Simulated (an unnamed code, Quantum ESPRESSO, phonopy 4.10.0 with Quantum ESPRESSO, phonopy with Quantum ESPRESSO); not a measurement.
## Li3SeCl (Pm-3m): converging finite-displacement phonons

Aim: how the phonons of Li3SeCl (Pm-3m) from displaced cells move with one setting.

Program: Quantum ESPRESSO 7.5. Level of theory: DFT LDA, scalar-relativistic, plane waves, PseudoDojo norm-conserving pseudopotentials (first level). Results are calculated unless marked as measured.

The structure was built from a prototype and need not be the compound's stable phase.

## Step 1: Set-up

It takes space group Pm-3m (No. 221, cubic). The conventional cell has a = 5.206 Å, b = 5.206 Å, c = 5.206 Å, α = 90.00°, β = 90.00°, γ = 90.00°. Nearest to Cl lie 12 Li at 3.68 Å. Nearest to Se lie 6 Li at 2.60 Å. Nearest to Li lie 2 Se at 2.60 Å. Farther neighbours and most contacts between anions are not listed.

## Step 2: A first look

A cheap run with smearing and empty bands tells whether the crystal has a gap, which sets the smearing width and the k meshes later on.

This step: DFT LDA, scalar-relativistic, plane waves, PAW; PAW set soft_1 (unnamed code).

File input.yaml:

```yaml
crystal:
  lattice:
    - [5.206, 0.0, 0.0]
    - [0.0, 5.206, 0.0]
    - [0.0, 0.0, 5.206]
  atoms:
    - { symbol: Cl, position: [0.0, 0.0, 0.0] }
    - { symbol: Se, position: [0.5, 0.5, 0.5] }
    - { symbol: Li, position: [0.5, 0.5, 0.0] }
    - { symbol: Li, position: [0.5, 0.0, 0.5] }
    - { symbol: Li, position: [0.0, 0.5, 0.5] }
kpoints:
  mp_grid: { grid: [4, 4, 4] }
hamiltonian:
  xc: lda
  pseudopotentials: { kind: paw, paw: { folder: soft_1 }, xc_functional: pbe }
scf:
  occupations: { method: gaussian, width: 0.1 }
output:
  forces: true
  stress: true
  eigenvalues: true
```

Launch:

```
$ dft run input.yaml --threads 4 --pin off --max-ram 9216MiB --backend cpu --events-out ev --progress --plain --runs-dir out
```

The runs that follow: the level's own cell, Quantum ESPRESSO LDA; displaced cells, k mesh 5×5×5; force constants by phonopy, k mesh 5×5×5; forces on displaced atoms, k mesh 1×1×1; from forces to phonons, k mesh 1×1×1; the two compared: Quantum ESPRESSO LDA PseudoDojo 78 (own cell), k 5x5x5 and Quantum ESPRESSO LDA PseudoDojo 78, k 1x1x1; forces on displaced atoms, k mesh 2×2×2; from forces to phonons, k mesh 2×2×2; the two compared: Quantum ESPRESSO LDA PseudoDojo 78 (own cell), k 5x5x5 and Quantum ESPRESSO LDA PseudoDojo 78, k 2x2x2; displaced cells, k mesh 3×3×3; force constants by phonopy, k mesh 3×3×3; side by side: Quantum ESPRESSO LDA PseudoDojo 78 (own cell), k 5x5x5 and Quantum ESPRESSO LDA PseudoDojo 78, k 3x3x3; forces on displaced atoms, k mesh 4×4×4; from forces to phonons, k mesh 4×4×4; the two compared: Quantum ESPRESSO LDA PseudoDojo 78 (own cell), k 5x5x5 and Quantum ESPRESSO LDA PseudoDojo 78, k 4x4x4; the ladder. Settings of the main run: X LDA, P PseudoDojo norm-conserving, cutoff 78 Ry, smearing width 0.002 Ry, 5×5×5 k-mesh, own relaxed cell on, 1×1×1 supercell, displacement 0.02 Å, n displaced cells 3.

**Question.** What will these runs give for the highest and lowest optical mode, Quantum ESPRESSO LDA PseudoDojo 78 (own cell), k 5x5x5; highest and lowest optical mode, Quantum ESPRESSO LDA PseudoDojo 78, k 3x3x3; and highest and lowest optical mode, Quantum ESPRESSO LDA PseudoDojo 78, k 4x4x4?

Of the settings tried, k 3x3x3 and k 4x4x4 hold all modes within 6 cm⁻¹ of the first run, whose highest mode lies at 576 cm⁻¹. With Quantum ESPRESSO LDA the optical modes of Li3SeCl at the zone centre run from 175i to 576 cm⁻¹, so the structure is a saddle point at this level. Without the LO-TO term the highest polar mode is the transverse one. Every level has imaginary modes at the zone centre, so this structure is a saddle point.

```
highest and lowest optical mode, Quantum ESPRESSO LDA PseudoDojo 78 (own cell), k 5x5x5 : 576 and -175 cm⁻¹
highest and lowest optical mode, Quantum ESPRESSO LDA PseudoDojo 78, k 1x1x1            : 577 and -133 cm⁻¹
highest and lowest optical mode, Quantum ESPRESSO LDA PseudoDojo 78, k 2x2x2            : 575 and -187 cm⁻¹
highest and lowest optical mode, Quantum ESPRESSO LDA PseudoDojo 78, k 3x3x3            : 576 and -175 cm⁻¹
highest and lowest optical mode, Quantum ESPRESSO LDA PseudoDojo 78, k 4x4x4            : 576 and -175 cm⁻¹
highest optical zone-centre mode (no LO-TO term) (first level)                          : 575.7 cm⁻¹
```

Against the first run, k 4x4x4 comes nearest (0.0 cm⁻¹ at most) and k 1x1x1 is farthest (407.9 cm⁻¹). The first run is the reference of this series, not a converged limit; all members share its relaxed cell. These are harmonic frequencies at zero temperature: anharmonic shifts and linewidths and thermal expansion are left out. The unnamed code's run uses PAW files made for PBE under another functional. The structure is a hypothetical one, built on a prototype.

Wall times in the study that this comes from, which may hold more runs than are used here (LDA, Li3SeCl, 5 atoms), all on 4 threads of Arm Neoverse V1, shared host:

| program | run | k-mesh | cutoff | supercell | wall time |
| --- | --- | --- | --- | --- | --- |
| unnamed code | SCF | 4×4×4 | 420 eV | – | 0.77 s |

[Host names and launcher messages were left out of these logs when they were recorded.]

[Logs are printed without paths, hosts, clocks, repeated set-up lines and the standing remarks that a program may print on its own settings, such as how far it seeks lower states.]

[Hosts, paths, dates, database ids (printed as entryN), source tags and the programs' standing remarks are cut or masked in the printed files.]
